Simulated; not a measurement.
# Ionisation potential and electron affinity of BAs (honeycomb bilayer)

Aim: where the band edges of BAs (honeycomb bilayer) lie below the vacuum, level by level.

Program: an electronic-structure code. Level of theory: density functionals and G0W0, plane waves, PAW, Coulomb interaction cut off across the vacuum. Results are calculated unless marked as measured.

This is a report of a sequence of runs, with most program output left out.

## 1. Set-up

The cell holds 4 atoms: 2 B and 2 As. Cell: a = 3.372 Å, b = 3.372 Å, c = 30.500 Å, α = 90.0°, β = 90.0°, γ = 120.0°. Regions: layer 1 (BAs-hc), 2 atoms (1 B and 1 As); layer 2 (BAs-hc), 2 atoms (1 B and 1 As). Vacuum lies along c.

Structure file:

```cif
data_structure
_symmetry_space_group_name_H-M 'P 1'
_symmetry_Int_Tables_number 1
_cell_length_a 3.3724
_cell_length_b 3.3724
_cell_length_c 30.5000
_cell_angle_alpha 90.000
_cell_angle_beta 90.000
_cell_angle_gamma 120.000
_cell_volume 300.41
loop_
_atom_site_label
_atom_site_type_symbol
_atom_site_fract_x
_atom_site_fract_y
_atom_site_fract_z
_atom_site_occupancy
B1 B 0.33333 0.66667 0.44020 1
As2 As 0.66667 0.33333 0.44026 1
B3 B 0.33333 0.66667 0.55980 1
As4 As 0.00000 0.00000 0.55974 1
```

The structure was relaxed with PBE-D3(BJ). The runs that relaxed it are not among those shown. The Coulomb interaction is cut off across the vacuum.

## 2. PBE, 6×6×1 mesh

The cheap functional maps the bands first; the places of the edges decide which points the dearer methods must see.

This step: DFT, PBE, plane waves, PAW; PAW set soft_1.

Input file input.yaml:

```yaml
crystal:
  lattice:
    - [3.3724150749, 0.0, 0.0]
    - [-1.6862075375, 2.920597127, 0.0]
    - [0.0, 0.0, 30.5]
  atoms:
    - { symbol: B, position: [0.3333333333, 0.6666666667, 0.4401952518] }
    - { symbol: As, position: [0.6666666667, 0.3333333333, 0.4402614248] }
    - { symbol: B, position: [0.3333333333, 0.6666666667, 0.5598047482] }
    - { symbol: As, position: [0.0, 0.0, 0.5597385752] }
  periodic: [true, true, false]
kpoints:
  mp_grid: { grid: [6, 6, 1] }
  band_path:
    path:
      - [0, 0, 0]
      - [0.5, 0, 0]
      - [0.3333333333333, 0.3333333333333, 0]
      - [0, 0, 0]
    npoints: 10
hamiltonian:
  xc: pbe
  pseudopotentials: { kind: paw, paw: { folder: soft_1 } }
scf:
  occupations: { method: fermi_dirac, width: 0.02 }
  n_extra_bands: 5
output:
  eigenvalues: true
  write_density: true
  write_potential: true
  elf: true
  volumetric_format: npy
```

Started as:

```sh
dft run input.yaml --threads 4 --pin off --max-ram 17510MiB --backend cpu --events-out ev --progress --plain --runs-dir out
```

Run time: 2.9 s. Hardware: 4 threads of Arm Neoverse V1, shared host; peak memory 0.61 GiB.

This step gave:

```yaml
filled_bands: 18
gap: 0.2655 eV
valence_top_at: K
conduction_bottom_at: K
least_direct_gap: 0.2655 eV
cell_height: 30.50 Å
thickness_between_outer_atoms: 3.648 Å
ionisation_potential_top_face: 4.986 eV
electron_affinity_top_face: 4.721 eV
```

The gap is direct, at (0.333, 0.333, 0.000).

Planar mean of the electrostatic potential energy against height above the sheet's middle:

height above the sheet's middle (Å), planar mean of the electrostatic potential energy (eV) and a bar from the least value:
```
     -6.0        0.0 ##############################
     -5.5        0.0 ##############################
     -5.0        0.0 ##############################
     -4.5        0.0 ##############################
     -4.0       -0.1 ##############################
     -3.5       -0.6 #############################
     -3.0       -2.3 #########################
     -2.5       -9.0 ##########
     -2.0      -13.8 
     -1.5      -13.3 #
     -1.0       -6.7 ################
     -0.5       -1.6 ##########################
      0.0       -0.7 ############################
      0.5       -1.6 ##########################
      1.0       -6.7 ################
      1.5      -13.3 #
      2.0      -13.8 
      2.5       -9.0 ##########
      3.0       -2.3 #########################
      3.5       -0.6 #############################
      4.0       -0.1 ##############################
      4.5        0.0 ##############################
      5.0        0.0 ##############################
      5.5        0.0 ##############################
      6.0        0.0 ##############################
```

## 3. HSE06, 6×6×1 mesh

HSE06 mixes in a quarter of exact exchange at short range. Exchange couples all pairs of k points, which makes a full band path dear, so levels are read on the mesh and at chosen points.

This step: DFT, HSE06, plane waves, PAW; PAW set soft_1.

Changes to input.yaml since step 2:

```diff
@@ -14,13 +14,9 @@
   band_path:
-    path:
-      - [0, 0, 0]
-      - [0.5, 0, 0]
-      - [0.3333333333333, 0.3333333333333, 0]
-      - [0, 0, 0]
-    npoints: 10
+    path: [[0.0, 0.0, 0.0], [0.5, 0.0, 0.0], [0.3333333333, 0.3333333333, 0.0]]
+    npoints: 1
 hamiltonian:
-  xc: pbe
+  xc: hse06
   pseudopotentials: { kind: paw, paw: { folder: soft_1 } }
 scf:
-  occupations: { method: fermi_dirac, width: 0.02 }
+  occupations: { method: fixed }
   n_extra_bands: 5
@@ -28,5 +24 @@
   eigenvalues: true
-  write_density: true
-  write_potential: true
-  elf: true
-  volumetric_format: npy
```

Wall time 55 s (4 threads); peak memory 3.8 GiB.

This step gave:

* gap: 0.6348 eV
* valence top at: K
* conduction bottom at: K
* least direct gap: 0.6348 eV
* cell height: 30.50 Å
* thickness between outer atoms: 3.648 Å
* ionisation potential (top face): 5.311 eV
* electron affinity (top face): 4.677 eV
* exact-exchange fraction: 0.25

The gap stands +0.37 eV against PBE.

## 4. G0W0@PBE, 197 bands, 6×6×1 mesh

G0W0 replaces the xc potential by the self-energy, built once from these orbitals. Only a window of levels is corrected, while the sums run over the empty bands that the input names. This step takes PAW set soft_1 files.

This step: G0W0 on PBE, plane waves, PAW; PAW set soft_1.

Changes to input.yaml since step 3:

```diff
@@ -13,7 +13,4 @@
   mp_grid: { grid: [6, 6, 1] }
-  band_path:
-    path: [[0.0, 0.0, 0.0], [0.5, 0.0, 0.0], [0.3333333333, 0.3333333333, 0.0]]
-    npoints: 1
 hamiltonian:
-  xc: hse06
+  xc: pbe
   pseudopotentials: { kind: paw, paw: { folder: soft_1 } }
@@ -21,4 +18,7 @@
   occupations: { method: fixed }
-  n_extra_bands: 5
-output:
-  eigenvalues: true
+gw:
+  n_empty_bands: 179
+  ecut_chi: 41
+  qp_bands: [v2, c2]
+  qp_kpoints: band_edges
+  screening: { model: contour_deformation }
```

It took 32 s on 4 threads; peak memory 1.1 GiB.

Numbers from this step:

- bands summed: 197
- plane waves in the screening matrix: 181
- G0W0 gap on the mesh: 0.4003 eV
- k of the valence top: 0.3333, 0.3333, 0
- k of the conduction bottom: 0.3333, 0.3333, 0
- starting gap on the mesh: 0.2653 eV
- least direct G0W0 gap on the computed points: 0.4003 eV

The gap on the mesh goes from 0.27 eV to 0.40 eV, a correction of +0.14 eV. Between the two edge states, bare exchange in place of the xc potential would open the gap by 4.03 eV, and correlation takes back 3.90 eV.

## 5. G0W0@PBE, 461 bands, 6×6×1 mesh

Bands and screening cutoff are moved together, since each hides the error of the other.

Changes to input.yaml since step 4:

```diff
@@ -18,5 +18,6 @@
   occupations: { method: fixed }
+  convergence: { dr2_threshold: 1.0e-10 }
 gw:
-  n_empty_bands: 179
-  ecut_chi: 41
+  n_empty_bands: 443
+  ecut_chi: 75.0
   qp_bands: [v2, c2]
```

Elapsed: 2.4 min, on 4 threads; peak memory 2.6 GiB.

This step gave:

| Quantity | Value |
| --- | --- |
| bands summed | 461 |
| plane waves in the screening matrix | 469 |
| G0W0 gap on the mesh | 0.4233 eV |
| k of the valence top | 0.3333, 0.3333, 0 |
| k of the conduction bottom | 0.3333, 0.3333, 0 |
| starting gap on the mesh | 0.2653 eV |
| least direct G0W0 gap on the computed points | 0.4233 eV |

Against the run with 6×6×1 mesh, 179 empty bands, screening to 41 eV, PAW set soft_1 files, the gap moves by +0.02 eV.

## 6. Edges on one scale

Energies in eV below the vacuum level of the top face. Times are wall times on 4 threads of Arm Neoverse V1, shared host, good to a factor of about two.

| level | mesh | ionisation potential | electron affinity | difference | time |
| --- | --- | --- | --- | --- | --- |
| PBE | 6×6×1 | 4.99 | 4.72 | 0.27 | 2.9 s |
| HSE06 | 6×6×1 | 5.31 | 4.68 | 0.63 | 55 s |
| G0W0@PBE, 197 bands | 6×6×1 | 4.91 | 4.51 | 0.40 | 32 s |
| G0W0@PBE, 461 bands | 6×6×1 | 5.13 | 4.71 | 0.42 | 2.4 min |

## 7. Results

| Property | Result |
| --- | --- |
| PBE | IP 4.99 eV, EA 4.72 eV |
| HSE06 | IP 5.31 eV, EA 4.68 eV |
| G0W0@PBE, 461 bands (short of the band limit) | IP 5.13 eV, EA 4.71 eV |
| estimated G0W0 limit | IP 5.29 eV, EA 4.85 eV |
| known limits | not at the basis limit; coarse mesh for a sheet; no spin-orbit coupling |

What this shows: From 197 to 461 bands the ionisation potential grows by +0.22 eV while the gap changes by +0.02 eV. A line in one over the bands estimates limits of 5.29 eV and 4.85 eV. Against PBE, G0W0 at that limit moves the valence edge by −0.31 eV and the conduction edge by −0.13 eV. Absolute G0W0 levels, the valence edge above all, usually converge more slowly with bands than the gap, and all values hold for this one mesh. The mesh in the plane is coarse for a sheet; gap and any exciton binding can still move on denser ones. The many-body steps are scalar-relativistic: spin-orbit coupling is not in them.

[Paths, hosts, dates, memory and timing lines, banners, echoed tables and standing remarks are left out of the program output.]

[Logs are printed without paths, hosts, clocks, repeated set-up lines and the standing remarks that a program may print on its own settings, such as how far it seeks lower states.]

[Runs of the session that timed out or met a known fault of the program may be left out.]

[Cells called generated may have been cut or substituted from an entry of the Crystallography Open Database or the Materials Project.]

[Hosts, paths, dates, database ids (printed as entryN), source tags and the programs' standing remarks are cut or masked in the printed files.]
